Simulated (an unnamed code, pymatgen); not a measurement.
# From a powder pattern to the unit cell

A single-phase powder gives the lines below with X-rays of λ = 1 Å. It contains Au, S and H.

The pattern is calculated, not measured: kinematic powder X-ray diffraction, neutral independent atoms without anomalous dispersion, Lorentz-polarisation factor of an unpolarised beam without monochromator (pymatgen; no thermal factor). Listed are lines of intensity 1 or more between 0° and 25°.

| 2θ (°) | I |
| --- | --- |
| 9.990 | 100.0 |
| 14.745 | 2.7 |
| 15.745 | 29.7 |
| 15.937 | 22.6 |
| 17.122 | 32.8 |
| 17.623 | 15.0 |
| 17.816 | 1.6 |
| 18.339 | 12.9 |
| 19.684 | 27.3 |
| 20.057 | 8.4 |
| 20.352 | 8.7 |
| 20.425 | 11.4 |
| 21.482 | 22.0 |
| 23.152 | 16.7 |
| 24.029 | 10.1 |

Q: What are the crystal system, the lattice parameters and the possible space groups?

The lines index on triclinic axes, where 1/d² = h²a*² + k²b*² + l²c*² + 2kl b*c* cos α* + 2hl a*c* cos β* + 2hk a*b* cos γ*. Least squares over the listed lines gives a*² = 0.050563, b*² = 0.030323, c*² = 0.025393, 2b*c* cos α* = 0.003521, 2a*c* cos β* = 0.000913 and 2a*b* cos γ* = 0.015027 Å⁻².

| 2θ (°) | 1/d² obs | hkl | 1/d² calc |
| --- | --- | --- | --- |
| 9.990 | 0.03032 | 010 | 0.03032 |
| 14.745 | 0.06586 | 1 -1 0 | 0.06586 |
| 15.745 | 0.07504 | 1 0 -1 | 0.07504 |
| 15.937 | 0.07687 | 101 | 0.07687 |
| 17.122 | 0.08864 | 1 -1 1 | 0.08865 |
| 17.623 | 0.09386 | -1 1 1 | 0.09386 |
| 17.816 | 0.09591 | 110 | 0.09591 |
| 18.339 | 0.10158 | 002 | 0.10157 |
| 19.684 | 0.11687 | 1 1 -1 | 0.11687 |
| 20.057 | 0.12130 | 020 | 0.12129 |
| 20.352 | 0.12485 | 0 1 -2 | 0.12485 |
| 20.425 | 0.12574 | 111 | 0.12574 |
| 21.482 | 0.13893 | 012 | 0.13894 |
| 23.152 | 0.16107 | 1 -2 1 | 0.16107 |
| 24.029 | 0.17332 | -1 2 1 | 0.17332 |

Cell: a = 4.5314 Å, b = 5.8627 Å, c = 6.2881 Å, α = 93.56°, β = 90.03°, γ = 101.04°; volume 163.6 Å³. Any other cell of this lattice indexes as well.

In the true structure no condition holds for general hkl: the lattice is primitive. The space group sets no further condition on zones or rows. Absences alone leave P1 and P-1; intensities must choose among them.

The lines alone don't give the cell's content. In the model, 2 formula units of HAuS2 fill the cell, 20.5 Å³ a site, density 5.32 g/cm³.

The structure behind the pattern is HAuS2 in P-1 (no. 2):

```csv
site,atom,x,y,z
1h,Au,1/2,1/2,1/2
1c,Au,0,1/2,0
2i,S,0.9009,0.7259,0.3135
2i,S,0.3144,0.2881,0.1765
2i,H,0.9127,0.8783,0.7472
```

The structure is made up (other elements in a known structure type) and was relaxed with DFT (PBE) in that symmetry; it need not be stable.

Wall times of the underlying runs (HAuS2), all on 4 threads of Intel Xeon Platinum 8559C (Emerald Rapids), shared host:

| program | run | level | atoms | k-mesh | cutoff | wall time |
| --- | --- | --- | --- | --- | --- | --- |
| pymatgen | X-ray powder pattern | – | – | – | – | 1.1 s |
| unnamed code | cell relaxation | PBE | 8 | 6×5×4 | 420 eV | 77 s |

[Logs are printed without paths, hosts, clocks, repeated set-up lines and the standing remarks that a program may print on its own settings, such as how far it seeks lower states.]

[A formula made up here can match a known compound.]
